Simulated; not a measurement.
# Ba5Sr3Si8 (Sr on 38 % of the Ba sites, one arrangement): unfolded bands, part 2 of 3

Aim: the bands of Ba5Sr3Si8 (Sr on 38 % of the Ba sites, one arrangement) unfolded onto the small cell's zone, to see what the second element does to them.

DFT, PBE, plane-wave PAW, default files, scalar-relativistic (the session's first sound run).

So far: Set-up; Relaxation; Unfolding onto the small cell.

The structure was built from a prototype and need not be the compound's stable phase.

## Step 3: Unfolding onto the small cell (continued)

Maxima picked by a test of local sharpness, so broad peaks and shoulders can be missing; peaks within 0.45 eV of a curve's cut are left out. Valence peaks, by row:

```
photon energy (eV)  binding energy (eV)  height (% of the maximum within 13 eV)  main shell  its share (%)
              21.2                  8.8                                   15.64       Si 3s          77.51
              21.2                  7.4                                   11.67       Si 3s          67.45
              21.2                 6.45                                   11.68       Si 3s          61.85
              21.2                 5.15                                    16.1       Si 3s          54.12
              21.2                 2.05                                   56.68       Si 3p          40.23
              21.2                  0.7                                     100      Ba 5d*          50.08
               100                 27.9                                   41.73       Ba 5s          96.55
               100                17.75                                   34.52       Sr 4p          93.03
               100                13.25                                   48.85       Ba 5p          83.54
               100                  8.8                                   44.62       Si 3s          84.51
               100                  7.4                                   32.21       Si 3s          75.98
               100                 6.45                                   30.86       Si 3s          72.79
               100                  5.3                                   39.48       Si 3s           69.9
               100                  2.4                                   97.38       Si 3p          90.92
               100                  1.2                                     100       Si 3p          91.63
               600                 27.9                                   33.97       Ba 5s          97.82
               600                17.75                                   115.8       Sr 4p          98.24
               600                13.25                                   121.7       Ba 5p          96.99
               600                  8.8                                   17.75       Si 3s          82.11
               600                  7.4                                   11.88       Si 3s          79.61
               600                 6.45                                   10.93       Si 3s          79.38
               600                 5.35                                   13.46       Si 3s          79.53
               600                  2.4                                   17.95       Si 3p          68.73
               600                  1.2                                    20.4       Si 3p          62.56
              1487                 27.9                                   30.84       Ba 5s          98.31
              1487                17.75                                   88.46       Sr 4p          97.92
              1487                13.25                                   121.6       Ba 5p          98.09
              1487                 8.85                                   11.11       Si 3s          78.04
              1487                 6.45                                   6.457       Si 3s          80.32
              1487                 5.35                                   7.781       Si 3s          82.22
              1487                  2.4                                   6.493       Si 3p          43.77
              1487                  1.2                                   7.622       Si 3p          38.59
              5415                 27.9                                   43.68       Ba 5s           99.1
              5415                17.75                                   51.46       Sr 4p          96.36
              5415                13.25                                   121.6       Ba 5p          98.78
              5415                 8.85                                   7.673       Si 3s          70.69
              5415                 6.45                                   4.194       Si 3s          77.35
              5415                  5.3                                   5.005       Si 3s          79.65
```

The intensity has structure finer than the step of the table below, so its rows give means over 2 eV, whole bins alone (the curve runs from -29.8 to 1.43 eV). Peaks (eV: height): Si K-beta -2.2: 100.0; Si K-beta, E along x -1.1: 154; Si K-beta, E along y -1.3: 112; Si K-beta, E along z -2.5: 88.1; Si L2,3 -8.7: 99.8, -5.3: 74.6.

Shapes are the site's partial DOS without matrix elements, which overweights lines from ligand s bands. Intensity against emission energy less the core level's binding energy, zero at the Fermi level; means over each step; values in % of the unpolarised maximum:

```
emission energy less the core level's binding energy (eV)  Si K-beta  Si K-beta, E along x  Si K-beta, E along y  Si K-beta, E along z  Si L2,3
                                                      -28      0.971                  1.25                 0.921                 0.737    0.156
                                                      -26      0.389                 0.484                 0.372                 0.310    0.105
                                                      -24      0.187                 0.217                 0.181                 0.163    0.110
                                                      -22      0.191                 0.215                 0.184                 0.174    0.147
                                                      -20      0.319                 0.379                 0.293                 0.285    0.239
                                                      -18      0.990                  1.29                 0.838                 0.839    0.731
                                                      -16      0.769                 0.896                 0.707                 0.703    0.692
                                                      -14       3.03                  3.54                  2.87                  2.68     4.24
                                                      -12       2.03                  2.05                  1.97                  2.08     3.01
                                                      -10       2.69                 0.851                  3.42                  3.80     27.9
                                                       -8       7.97                  1.22                  5.45                  17.2     78.0
                                                       -6       11.2                  2.81                  10.9                  19.9     59.8
                                                       -4       27.4                  20.3                  34.2                  27.6     24.3
                                                       -2       94.6                   123                  98.2                  62.9     14.6
                                                        0       38.7                  73.2                  34.6                  7.89     4.11
```

Sums over each group's atoms; left-over states aren't shared out by site. Site centres, by row:

```
group  element  shell  occupied states  centre of occupied part (eV)  centre up to the window's top (eV)
   Sr       Sr     5s            1.745                        -4.896                              -1.535
   Sr       Sr     4p             17.7                        -17.76                              -17.76
   Sr       Sr     5p           0.2453                        -5.288                              -4.621
   Ba       Ba     5s            9.524                        -27.91                              -27.91
   Ba       Ba     6s            2.795                        -5.761                              -2.086
   Ba       Ba     5p            28.66                        -13.28                              -13.28
   Ba       Ba     6p            1.108                         -4.91                              -4.235
   Si       Si     3s            12.06                        -6.957                              -5.753
   Si       Si     3p            28.58                        -3.013                              -2.078
```

Window up to 3.0 eV. Shell moments, by row:

```
element  shell  occupied states an atom  centre of occupied part (eV)  rms width of occupied part (eV)  centre up to the window's top (eV)  rms width up to the window's top (eV)
     Sr     5s                   0.5816                        -4.896                            5.595                              -1.535                                  5.123
     Sr     4p                    5.902                        -17.76                          0.09357                              -17.76                                0.09357
     Sr     5p                  0.08177                        -5.288                            4.182                              -4.621                                   4.45
     Ba     5s                    1.905                        -27.91                          0.09024                              -27.91                                0.09024
     Ba     6s                    0.559                        -5.761                            6.612                              -2.086                                  6.017
     Ba     5p                    5.732                        -13.28                             0.27                              -13.28                                   0.27
     Ba     6p                   0.2217                         -4.91                            3.224                              -4.235                                  3.614
     Si     3s                    1.508                        -6.957                            2.483                              -5.753                                  3.793
     Si     3p                    3.572                        -3.013                            3.644                              -2.078                                  3.753
     Sr    4d*                   0.4427                        -1.371                            1.443                               1.411                                  1.461
     Ba    5d*                   0.4427                        -1.371                            1.443                               1.411                                  1.461
```

Valence density in the ac plane of the conventional cell at fractional y = 0.000, with atoms of Ba and Sr and Si within 0.2 Å of it. It is the smooth field of the valence electrons, not physical close to the nuclei.

Ten even steps from '0' (0.0 e/Å³) to '9' (2.5 e/Å³), each cell a mean:
```
11000012210000000000111100001221000000000011
01000244520000000001100100024453000000000110
01001431430000000001100100143143000000000100
10001433420000000001111000143342000000000111
00001354200000000000000000134420000000000000
00000111000000000000000000011100000000000000
00000000000100000000000000000000110000000000
00000000011110000122100000000001111000023310
00000000110010002445300000000011001000389820
00000000100010014314300000000010011001697920
00000000111100014334200000000011110001699500
00000000000000013442000000000000000000243100
00000000000000001110000000000000000000000000
10000000000000000000001000000000000000000001
```
Columns run along a (18.9 Å), rows up along c (6.4 Å), edges of the conventional cell, whose origin can differ from the input's. Atoms in or near the plane, at fractional coordinates: Ba at (0.41, 0.29), Sr at (0.91, 0.31), Ba at (0.66, 0.78), Ba at (0.16, 0.78), Si at (0.49, 0.84), Si at (0.98, 0.85), Si at (0.73, 0.34), Si at (0.23, 0.34).

ELF in the ac plane of the conventional cell at fractional y = 0.000, with atoms of Ba and Sr and Si within 0.2 Å of it. It is the smooth field of the valence electrons, not physical close to the nuclei.

Ten even steps from '0' (0.04) to '9' (0.90), each cell a mean:
```
79851268751000000269988985126875100000148997
47732787884000001599754773278788400000269965
36414930595000002699533651493059500000269953
55216832782010002699645521683278200000269964
42005988831342102577765310599873134211257875
21002675326875311233332100267523688531123332
00000111489998510121100000011148999852001100
00000136998898413788510000013799889851268730
00001379965477228868840000147996547731787871
00001489943364159305950001258984336513842871
12211489854552168327720121248985455204977830
66422368776531059987314542236776643102787313
98742233333210026752258875222333221000121258
99862011100000001114799996201110000000013799
```
Columns run along a (18.9 Å), rows up along c (6.4 Å), edges of the conventional cell, whose origin can differ from the input's. Atoms in or near the plane, at fractional coordinates: Ba at (0.41, 0.29), Sr at (0.91, 0.31), Ba at (0.66, 0.78), Ba at (0.16, 0.78), Si at (0.49, 0.84), Si at (0.98, 0.85), Si at (0.73, 0.34), Si at (0.23, 0.34).

Electrostatic potential energy in the ac plane of the conventional cell at fractional y = 0.000, with atoms of Ba and Sr and Si within 0.2 Å of it. With pseudopotentials it is smooth inside the atoms' cores, unlike the true potential.

Ten even steps from '0' (-48 eV) to '9' (11 eV), each cell a mean:
```
47999976689999999999754799997668999999999974
06999643368999999998300599964335899999999720
27998421258999999997101699842125899999999610
79997322368999999998436899732236999999999854
99997534689999999999889999853468999999999989
99998777899999999999999999887789999999999999
99999999999999999999999999999999999999998899
99999999975589998766799999999997458999875689
99999999720169996323589999999972016998610168
99999999600279974212589999999960027998200069
99999999743699973223699999999974479997200389
99999999988999985446899999999998899998656899
99999999999999988788999999999999999999889999
89999999999999999999999999999999999999999999
```
Columns run along a (18.9 Å; values clipped at the 3rd and 97th percentile), rows up along c (6.4 Å), edges of the conventional cell, whose origin can differ from the input's. Atoms in or near the plane, at fractional coordinates: Ba at (0.41, 0.29), Sr at (0.91, 0.31), Ba at (0.66, 0.78), Ba at (0.16, 0.78), Si at (0.49, 0.84), Si at (0.98, 0.85), Si at (0.73, 0.34), Si at (0.23, 0.34).

The spectra weight each projected shell by its atomic cross section (Dirac–Hartree–Slater) and angular factor, for linear light with the analyser at 0° from the polarisation. Broadening, on top of any smearing of the DOS itself: a Gaussian of 0.3 eV and a Lorentzian of 0.2 eV plus 0.05 times the binding energy (full widths), Fermi edge at 20 K. Curves are cut 10 eV under the photon energy, above any shell that the free atom's threshold puts out of reach, or at the lower edge of the window: 11.2 eV at 21.2 eV, 29.8 eV at 100 eV, 29.8 eV at 600 eV, 29.8 eV at 1486.7 eV and 29.8 eV at 5414.7 eV. A star in tables and legends marks shells that hold the states left over by the projection (3.3 % of the filled ones), a stand-in for orbitals that the files don't project on. Dipole terms alone, which is rough above 3 keV; no background, satellites or final-state effects.

How the area divides among the shells (%):

```
 shell  21.2 eV  100 eV  600 eV  1486.7 eV  5414.7 eV
 Sr 4p      0.0     8.3    34.0       32.1       21.0
 Ba 5s      0.0    13.3    12.6       14.2       23.2
 Ba 5p      0.0    10.1    33.5       42.0       48.3
 Si 3s     16.3    23.2    10.3        7.6        5.5
 Si 3p     25.6    43.5     7.0        2.0        0.3
Sr 4d*     20.9     0.2     0.7        0.3        0.0
Ba 5d*     35.1     0.2     1.2        1.0        0.4
```

Cross sections used, in Mb an electron:

```
 shell  21.2 eV  100 eV  600 eV  1486.7 eV  5414.7 eV
 Sr 4p        -   0.056  0.0094     0.0018     7.3e-5
 Ba 5s        -   0.064  0.0064     0.0014     1.3e-4
 Ba 5p        -   0.047  0.0059     0.0014     9.2e-5
 Si 3s     0.13   0.076  0.0037     5.3e-4     2.1e-5
 Si 3p     0.15   0.070  0.0013     8.8e-5     1.1e-6
Sr 4d*      2.5   0.023  0.0030     2.4e-4     2.6e-6
Ba 5d*      2.4  0.0080  0.0030     4.6e-4     1.1e-5
```

States with weight above 0.08 nearest the zero at Γ of the zone, within the window kept, -9.0 to 3.3 eV (levels that the program groups as degenerate share a row):

```
E (eV)  weight, total
 -2.08           0.95
 -1.92           0.70
 -1.82           0.98
 -1.33           0.24
 -0.63           0.98
  1.16           0.58
  1.23           0.94
  1.36           0.42
  2.15           0.90
  2.71           0.94
```

States with weight above 0.08 nearest the zero at Y of the zone, within the window kept, -9.0 to 3.3 eV (levels that the program groups as degenerate share a row):

```
E (eV)  weight, total
 -1.96           0.97
 -1.92           0.99
 -1.17           0.87
 -0.81           0.08
 -0.36           0.98
 -0.19           0.96
  1.69           0.95
  1.75           0.90
  2.08           0.80
  2.13           0.14
```

States with weight above 0.08 nearest the zero at C0 of the zone, within the window kept, -9.0 to 3.3 eV (levels that the program groups as degenerate share a row):

```
E (eV)  weight, total
 -1.12           0.53
 -1.09           0.42
 -0.96           0.89
  0.45           0.09
  0.65           0.11
  0.74           0.80
  0.91           0.65
  1.16           0.33
  1.80           0.11
  1.80           0.40
```

States with weight above 0.08 nearest the zero at Σ0 of the zone, within the window kept, -9.0 to 3.3 eV (levels that the program groups as degenerate share a row):

```
E (eV)  weight, total
 -1.12           0.53
 -1.09           0.42
 -0.96           0.89
  0.45           0.09
  0.65           0.11
  0.74           0.80
  0.91           0.65
  1.16           0.33
  1.80           0.11
  1.80           0.40
```

The largest force component on a free atom is 0.014 eV/Å, so the atoms are at rest for these settings too. At the Fermi level the DOS is 4.79 states/eV a cell.

Cost of the run (SCF, states at listed k-points, fields at the nuclei and DOS, PBE, Ba5Sr3Si8, 16 atoms, k-mesh 6×4×4, cutoff 420 eV): 93 s of wall time on 4 threads of Intel Xeon Platinum 8375C at 2.90GHz (Ice Lake), shared host.

[end of part 2 of 3]

[Logs are printed without paths, hosts, clocks, repeated set-up lines and the standing remarks that a program may print on its own settings, such as how far it seeks lower states.]

[Hosts, paths, dates, database ids (printed as entryN), source tags and the programs' standing remarks are cut or masked in the printed files.]

[Maps of the electrostatic potential energy from the program leave out the sawtooth potential of an applied field or a dipole correction, so their vacuum need not be flat; work functions include it.]
